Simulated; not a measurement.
Computed results, one entry a study.

## Li6PN (built on the sites of a database entry of Li3P): phonons and vibrational spectra

It takes space group P-6m2 (No. 187, hexagonal). Conventional cell: a = 3.925 Å, b = 3.925 Å, c = 6.887 Å, α = 90.00°, β = 90.00°, γ = 120.00°. Nearest to Li lie 3 N at 2.27 Å. Nearest to Li lie 3 P at 2.27 Å. Li has 1 N at 2.10 Å and 6 Li at 2.49 to 2.64 Å and 3 P at 2.64 Å nearest. Nearest to Li lie 7 Li at 2.15 to 2.51 Å and 1 P at 2.37 Å and 3 N at 2.51 Å. N has 11 Li at 2.10 to 2.51 Å nearest. Nearest to P lie 11 Li at 2.27 to 2.64 Å. Farther neighbours and most contacts between anions are not listed.

| Property | Result |
| --- | --- |
| method | DFT PBE+D4, scalar-relativistic, plane waves, PAW |
| program | unnamed code |
| settings of one run | cutoff 420 eV, 9×9×6 k-mesh, 3×3×1 q-mesh, fixed occupations |
| cost | 5 runs, 4.5 min in all on 8 threads of Arm Neoverse V2, shared host (the runs of this entry) |
| notes | The structure was built from a prototype and need not be the compound’s stable phase. The program’s warnings: phonon interpolation lacks quadrupole term and vibrations at or below zero. The q mesh is too sparse to interpolate, so only the solved wavevectors are given. The program warns that the interpolation holds no quadrupole term, so branches close to Γ can be off in this crystal. In the phonons the program treats the change of the C6 weights of the dispersion term with coordination only in part. The starting cell was built on a prototype and not taken from a measurement, so the phase need not exist. With the macroscopic field of the longitudinal modes the top of the zone-centre spectrum lies at 612 cm⁻¹, against 611 cm⁻¹ without it. Averaged over orientations, the strongest Raman line at 532 nm and 300 K is at 405 cm⁻¹, among the modes without the field; their longitudinal partners can be Raman active too. The tensors are the static, non-resonant ones, while 532 nm light (2.33 eV) lies above the computed gap. These are harmonic frequencies at zero temperature: anharmonic shifts, linewidths and thermal expansion are left out. |
| space group after relaxation (within 0.01 Å) | P-6m2 |
| volume per atom | 11.5 Å³ |
| gap on the k-mesh | 0.490 eV |
| highest optical mode at the zone centre (no LO-TO term) | 611 cm⁻¹ |
| top of the zone-centre spectrum with the field | 612 cm⁻¹ |
| lowest optical zone-centre mode | 66.5 cm⁻¹ |
| mean high-frequency dielectric constant | 6.73 |
| mean static dielectric constant | 70.6 |
| largest Born charge (third of the trace) | -2.68 e |
| lowest mode on the q mesh (acoustic modes at Γ apart) | -147 cm⁻¹ |
| imaginary modes on the 3×3×1 q mesh | yes |

Modes are clearly imaginary (beyond 10i cm⁻¹) at 2 of the 3 irreducible wavevectors, most at q = (0.333, 0.333, 0) (147.4i cm⁻¹), so this structure is not a minimum of the energy. Without the field, the optical modes at Γ span 67 to 611 cm⁻¹.

[Hosts, paths, dates, database ids (printed as entryN), source tags and the programs' standing remarks are cut or masked in the printed files.]
